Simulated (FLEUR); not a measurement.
**1 ML Co on Au(111), 3 substrate layers: from one collinear state to anisotropy**

Wanted: anisotropy for 1 ML Co on Au(111), 3 substrate layers, with the cost of each step.

Calculated with FLEUR MaX-R8.1; PBE; all-electron FLAPW film, Dirac cores, scalar-relativistic bands.

Most raw output is cut from this account.

## Step 1: The structure

The cell holds 4 atoms: 3 Au and 1 Co. Cell: a = 2.884 Å, b = 2.884 Å, c = 20.824 Å, α = 90.0°, β = 90.0°, γ = 120.0°. Pseudomorphic film, hard-sphere layer spacings, unrelaxed. Vacuum lies along c.

As a file:

```cif
data_structure
_symmetry_space_group_name_H-M 'P 1'
_symmetry_Int_Tables_number 1
_cell_length_a 2.8837
_cell_length_b 2.8837
_cell_length_c 20.8245
_cell_angle_alpha 90.000
_cell_angle_beta 90.000
_cell_angle_gamma 120.000
_cell_volume 149.97
loop_
_atom_site_label
_atom_site_type_symbol
_atom_site_fract_x
_atom_site_fract_y
_atom_site_fract_z
_atom_site_occupancy
Au1 Au 0.00000 0.00000 0.33614 1
Au2 Au 0.66667 0.33333 0.44921 1
Au3 Au 0.33333 0.66667 0.56228 1
Co4 Co 0.00000 0.00000 0.66386 1
```

## Step 2: Self-consistent state

The force theorems are single passes in this state's potential, so it has to be converged first.

No symmetry is used, so that later steps may turn the spins freely; k and −k are joined. FLEUR takes the sheet as a true film: the images along c are dropped, heights are typed in bohr, and the vacuum on both sides is semi-infinite. inpgen writes inp.xml from crystal.txt; cutoffs, mixing, functional, smearing and local orbitals are then set in the file. The k list scf (kpts.xml, not shown) is a Γ-centred 10×10×1 mesh; where the ranks do not divide the number of points, some are split in two of half the weight.

Contents of inp.xml:

```
<?xml version="1.0" encoding="UTF-8" standalone="no"?>
<fleurInput fleurInputVersion="0.39">
   <comment>
      CoAu3
   </comment>
   <calculationSetup>
      <cutoffs Kmax="3.6" Gmax="10.8" GmaxXC="10.8" numbands="0"/>
      <scfLoop itmax="150" minDistance="0.00002" maxIterBroyd="15" imix="Anderson" alpha="0.03" precondParam="0.0" spinf="2.0" sdNocoIR="T"/>
      <coreElectrons ctail="F" frcor="F" kcrel="0" coretail_lmax="0"/>
      <xcFunctional name="pbe" relativisticCorrections="F"/>
      <magnetism jspins="2" l_noco="F" l_ss="F">
         <qss>0.0 0.0 0.0</qss>
         <mtNocoParams l_mperp="F" l_mtNocoPot="F" l_relaxSQA="F" mag_mixing_scheme="0" mix_RelaxWeightOffD="1.0" l_constrained="F" mix_constr="1.0"/>
         <sourceFreeMag l_sourceFree="F" l_scaleMag="F" mag_scale="1.0"/>
      </magnetism>
      <soc l_soc="F" theta="0.0" phi="0.0" spav="F"/>
      <expertModes spex="0" secvar="F"/>
      <geometryOptimization l_f="F" forcealpha="1.0" forcemix="BFGS" epsdisp="0.00001" epsforce="0.00001"/>
      <ldaU l_linMix="F" mixParam="0.05" spinf="1.0"/>
   </calculationSetup>
   <cell>
      <bzIntegration valenceElectrons="68.0" mode="hist" fermiSmearingEnergy="0.00183747">
         <kPointListSelection listName="scf"/>
         <xi:include xmlns:xi="http://www.w3.org/2001/XInclude" href="kpts.xml"> </xi:include>
      </bzIntegration>
      <xi:include xmlns:xi="http://www.w3.org/2001/XInclude" href="sym.xml"> </xi:include>
      <filmLattice scale="1.0" dVac="18.54" dTilda="21.04">
         <bravaisMatrixFilm>
            <row-1>    5.4494027270181657     0.0000001156701361</row-1>
            <row-2>   -2.7247014636929130     4.7193211392160981</row-2>
         </bravaisMatrixFilm>
         <vacuumEnergyParameters vacuum="1" spinUp="-.25" spinDown="-.25"/>
         <vacuumEnergyParameters vacuum="2" spinUp="-.25" spinDown="-.25"/>
      </filmLattice>
   </cell>
   <atomSpecies>
      <species name="Gold (Au)" element="Au" atomicNumber="79">
         <mtSphere radius="2.42" gridPoints="801" logIncrement="0.017"/>
         <atomicCutoffs lmax="10" lnonsphr="8"/>
         <electronConfig flipSpins="F">
            <coreConfig>(1s1/2) (2s1/2) (2p1/2) (2p3/2) (3s1/2) (3p1/2) (3p3/2) (4s1/2) (3d3/2) (3d5/2) (4p1/2) (4p3/2) (5s1/2) (4d3/2) (4d5/2) (4f5/2) (4f7/2)</coreConfig>
            <valenceConfig>(5p1/2) (5p3/2) (6s1/2) (5d3/2) (5d5/2)</valenceConfig>
            <stateOccupation state="(6s1/2)" spinUp="0.500000" spinDown="0.500000"/>
         </electronConfig>
         <energyParameters s="6" p="6" d="5" f="5"/>
         <lo type="SCLO" l="1" n="5" eDeriv="0"/>
      </species>
      <species name="Cobalt (Co2.001" element="Co" atomicNumber="27">
         <mtSphere radius="2.42" gridPoints="801" logIncrement="0.015"/>
         <atomicCutoffs lmax="10" lnonsphr="8"/>
         <electronConfig flipSpins="F">
            <coreConfig>(1s1/2) (2s1/2) (2p1/2) (2p3/2)</coreConfig>
            <valenceConfig>(3s1/2) (3p1/2) (3p3/2) (4s1/2) (3d3/2) (3d5/2)</valenceConfig>
            <stateOccupation state="(3d3/2)" spinUp="1.5005" spinDown="1.2995"/>
            <stateOccupation state="(3d5/2)" spinUp="3.0" spinDown="1.2"/>
         </electronConfig>
         <energyParameters s="4" p="4" d="3" f="4"/>
         <lo type="SCLO" l="0" n="3" eDeriv="0"/>
         <lo type="SCLO" l="1" n="3" eDeriv="0"/>
      </species>
   </atomSpecies>
   <atomGroups>
      <atomGroup species="Gold (Au)">
         <filmPos label="                   1">.0000000000 .0000000000 -6.4481936802</filmPos>
         <force calculate="T" relaxXYZ="TTT"/>
         <nocoParams  alpha="0.0" beta="0.0"/>
      </atomGroup>
      <atomGroup species="Gold (Au)">
         <filmPos label="                   2">-1.000/3.000 1.000/3.000 -1.9986382067</filmPos>
         <force calculate="T" relaxXYZ="TTT"/>
         <nocoParams  alpha="0.0" beta="0.0"/>
      </atomGroup>
      <atomGroup species="Gold (Au)">
         <filmPos label="                   3">1.000/3.000 -1.000/3.000 2.4508779143</filmPos>
         <force calculate="T" relaxXYZ="TTT"/>
         <nocoParams  alpha="0.0" beta="0.0"/>
      </atomGroup>
      <atomGroup species="Cobalt (Co2.001">
         <filmPos label="                   4">.0000000000 .0000000000 6.4481936802</filmPos>
         <force calculate="T" relaxXYZ="TTT"/>
         <nocoParams  alpha="0.0" beta="0.0"/>
      </atomGroup>
   </atomGroups>
   <output dos="F" band="F" slice="F">
      <bandDOS minEnergy="-.5*Htr" maxEnergy="0.5*Htr" sigma="0.015" storeEVData="T"/>
      <plotting iplot="0" polar="F">
         <plot TwoD="T" vec1="  1.0  0.0  0.0" vec2="  0.0  1.0  0.0" vec3="  0.0  0.0  1.0" zero="  0.0  0.0 -0.5" file="plot"/>
      </plotting>
      <moessbauerParams electricFieldGradient="F" isomerShift="F" coreHyperfine="F" valenceHyperfine="F"/>
   </output>
</fleurInput>
```

Contents of crystal.txt:

```
CoAu3
&input film=T cartesian=F /
2.88369973621  0.00000006121  0.00000000000
-1.44184992112  2.49735719784  0.00000000000
0.00000000000  0.00000000000  1.00000000000
1.8897261246
1.0 1.0 1.0

4
79 0.00000000000  0.00000000000  -6.44819368024
79 0.66666666667  0.33333333333  -1.99863820668
79 0.33333333333  0.66666666667  2.45087791431
27 0.00000000000  0.00000000000  6.44819368024 : 2.001

&kpt div1=10 div2=10 div3=1 gamma=T /
```

Launch:

```
$ OMP_NUM_THREADS=1 inpgen -f crystal.txt -nosym -noco > inpgen.log  # inp.xml is then edited as shown
$ OMP_NUM_THREADS=1 mpirun -n 4 fleur_MPI > fleur.log
```

Wall time 8.4 min (4 MPI ranks of Arm Neoverse V2, shared host); peak memory 1.1 GiB.

Spin moment in the muffin-tin sphere by atom:

```
atom  spin moment in the muffin-tin sphere (μB)
 Au1                                       0.00
 Au2                                       0.00
 Au3                                       0.02
 Co4                                       1.95
```

This step gave:

```
free energy                                                       : -1592877.7541 eV
program's band gap on this mesh (in a metal only a level spacing) : 0.003675 eV
magnetization                                                     : 1.850 μB
final state                                                       : ferromagnetic
```

After 67 cycles the largest moment stands at 1.95 μB.

## Step 3: Energy against the direction of the moments, rung 1

Anisotropy is a small difference, so it is taken from sums over occupied states at a frozen potential, where most errors cancel.

One pass with spin–orbit coupling for each direction, from the saved density. The k list mae (kpts.xml, not shown) is a Γ-centred 16×16×1 mesh.

Edit inp.xml of step 2 so:

```diff
@@ -6,4 +6,4 @@
    <calculationSetup>
-      <cutoffs Kmax="3.6" Gmax="10.8" GmaxXC="10.8" numbands="0"/>
-      <scfLoop itmax="150" minDistance="0.00002" maxIterBroyd="15" imix="Anderson" alpha="0.03" precondParam="0.0" spinf="2.0" sdNocoIR="T"/>
+      <cutoffs Kmax="3.6" Gmax="10.8" GmaxXC="10.8" numbands="132"/>
+      <scfLoop itmax="1" minDistance="0.00002" maxIterBroyd="15" imix="Anderson" alpha="0.03" precondParam="0.0" spinf="2.0" sdNocoIR="T"/>
       <coreElectrons ctail="F" frcor="F" kcrel="0" coretail_lmax="0"/>
@@ -15,3 +15,3 @@
       </magnetism>
-      <soc l_soc="F" theta="0.0" phi="0.0" spav="F"/>
+      <soc l_soc="T" theta="0.0" phi="0.0" spav="F"/>
       <expertModes spex="0" secvar="F"/>
@@ -22,3 +22,3 @@
       <bzIntegration valenceElectrons="68.0" mode="hist" fermiSmearingEnergy="0.00183747">
-         <kPointListSelection listName="scf"/>
+         <kPointListSelection listName="mae"/>
          <xi:include xmlns:xi="http://www.w3.org/2001/XInclude" href="kpts.xml"> </xi:include>
@@ -90,2 +90,5 @@
    </output>
+   <forceTheorem>
+      <MAE theta="0.0 1.5707963 1.5707963" phi="0.0 0.0 1.5707963"/>
+   </forceTheorem>
 </fleurInput>
```

Launch:

```
$ OMP_NUM_THREADS=1 mpirun -n 4 fleur_MPI -warn_only > fleur.log
```

The job ended after 2 min (4 MPI ranks; peak memory 1.5 GiB).

Anisotropy energies, by row:

```
axis  x  y  z  band energy less the first axis' (meV a cell)
   z  0  0  1                                              0
   x  1  0  0                                          -1.13
   y  0  1  0                                         -1.129
```

Shape anisotropy is not in these numbers.

## Step 4: Energy against the direction of the moments, rung 2

A second rung shows how far the first can be trusted.

The k list mae (kpts.xml, not shown) is a Γ-centred 26×26×1 mesh.

inp.xml is that of step 3.

Wall time 5.1 min (4 MPI ranks); peak memory 3.1 GiB; 20 min of CPU time.

Anisotropy energies, by row:

```
axis  x  y  z  band energy less the first axis' (meV a cell)
   z  0  0  1                                              0
   x  1  0  0                                         -1.016
   y  0  1  0                                         -1.016
```

## Step 5: Spin–orbit coupling, moments along z

Spin–orbit coupling ties the spins to the lattice and lets orbital moments form.

A new self-consistent run of the start ferro +, with the moments along z. The k list default-1 (kpts.xml, not shown) is a Γ-centred 26×26×1 mesh.

Edit inp.xml of step 2 so:

```diff
@@ -6,12 +6,8 @@
    <calculationSetup>
-      <cutoffs Kmax="3.6" Gmax="10.8" GmaxXC="10.8" numbands="0"/>
+      <cutoffs Kmax="3.6" Gmax="10.8" GmaxXC="10.8" numbands="148"/>
       <scfLoop itmax="150" minDistance="0.00002" maxIterBroyd="15" imix="Anderson" alpha="0.03" precondParam="0.0" spinf="2.0" sdNocoIR="T"/>
-      <coreElectrons ctail="F" frcor="F" kcrel="0" coretail_lmax="0"/>
+      <coreElectrons ctail="T" frcor="F" kcrel="0" coretail_lmax="0"/>
       <xcFunctional name="pbe" relativisticCorrections="F"/>
-      <magnetism jspins="2" l_noco="F" l_ss="F">
-         <qss>0.0 0.0 0.0</qss>
-         <mtNocoParams l_mperp="F" l_mtNocoPot="F" l_relaxSQA="F" mag_mixing_scheme="0" mix_RelaxWeightOffD="1.0" l_constrained="F" mix_constr="1.0"/>
-         <sourceFreeMag l_sourceFree="F" l_scaleMag="F" mag_scale="1.0"/>
-      </magnetism>
-      <soc l_soc="F" theta="0.0" phi="0.0" spav="F"/>
+      <magnetism jspins="2"/>
+      <soc l_soc="T" theta="0.0" phi="0.0" spav="F"/>
       <expertModes spex="0" secvar="F"/>
@@ -22,3 +18,3 @@
       <bzIntegration valenceElectrons="68.0" mode="hist" fermiSmearingEnergy="0.00183747">
-         <kPointListSelection listName="scf"/>
+         <kPointListSelection listName="default-1"/>
          <xi:include xmlns:xi="http://www.w3.org/2001/XInclude" href="kpts.xml"> </xi:include>
@@ -65,3 +61,2 @@
          <force calculate="T" relaxXYZ="TTT"/>
-         <nocoParams  alpha="0.0" beta="0.0"/>
       </atomGroup>
@@ -70,3 +65,2 @@
          <force calculate="T" relaxXYZ="TTT"/>
-         <nocoParams  alpha="0.0" beta="0.0"/>
       </atomGroup>
@@ -75,3 +69,2 @@
          <force calculate="T" relaxXYZ="TTT"/>
-         <nocoParams  alpha="0.0" beta="0.0"/>
       </atomGroup>
@@ -80,3 +73,2 @@
          <force calculate="T" relaxXYZ="TTT"/>
-         <nocoParams  alpha="0.0" beta="0.0"/>
       </atomGroup>
```

Edit crystal.txt of step 2 so:

```diff
@@ -14,2 +14,3 @@
 
-&kpt div1=10 div2=10 div3=1 gamma=T /
+&soc 0.0000000 0.0000000 /
+&kpt div1=26 div2=26 div3=1 gamma=T /
```

Launch:

```
$ OMP_NUM_THREADS=1 inpgen -f crystal.txt > inpgen.log  # inp.xml is then edited as shown
$ OMP_NUM_THREADS=1 mpirun -n 4 fleur_MPI > fleur.log
```

Run time: 51 min. Hardware: 4 MPI ranks; peak memory 1.5 GiB.

Spin moment in the muffin-tin sphere by atom:

```
atom  spin moment in the muffin-tin sphere (μB)
 Au1                                       0.00
 Au2                                       0.00
 Au3                                       0.02
 Co4                                       1.99
```

This step gave:

```
free energy                                                       : -1592881.2869 eV
program's band gap on this mesh (in a metal only a level spacing) : 0.003132 eV
magnetization                                                     : 1.904 μB
final state                                                       : ferromagnetic
orbital moment along the spin                                     : 0.1527 μB
```

Orbital moment in the sphere, along the spin axis by atom:

```
atom  orbital moment in the sphere, along the spin axis (μB)
 Au1                                                   0.002
 Au2                                                   0.000
 Au3                                                   0.010
 Co4                                                   0.153
```

## Step 6: Results

- reference state: ferromagnetic
- largest sphere moment: 1.95 μB
- easy direction of those tried: the plane normal to z
- energy along x less z, force theorem: -1.02 meV a primitive cell
- orbital moment on the atom of largest spin, along its spin (spin–orbit run): 0.153 μB

In words: By the force theorem the moments prefer the plane normal to z, with no direction in it resolved; shape anisotropy is not in it, and in a film it favours the plane. The difference for the second direction goes from -1.1 meV (mesh 16×16×1, 132 states, 7.9 min of CPU time) to -1.0 meV (mesh 26×26×1, 132 states, 20 min), so it is not converged. The orbital moment is parallel to the spin, as Hund's third rule has it for a shell over half filled. The state was typed, and no other order was converged beside it, so it need not be the ground state. A substrate of 3 unrelaxed layers is a model; thickness and relaxation can move these numbers.

[Logs and program files are shortened in this print: banners, set-up blocks, solver, clock and traceback lines can be left out without a mark of their own.]

[Logs are printed without paths, hosts, clocks, repeated set-up lines and the standing remarks that a program may print on its own settings, such as how far it seeks lower states.]

[Hosts, paths, dates, database ids (printed as entryN), source tags and the programs' standing remarks are cut or masked in the printed files.]

[Where a cell is said to come from a database of computed structures, the database is the Materials Project.]
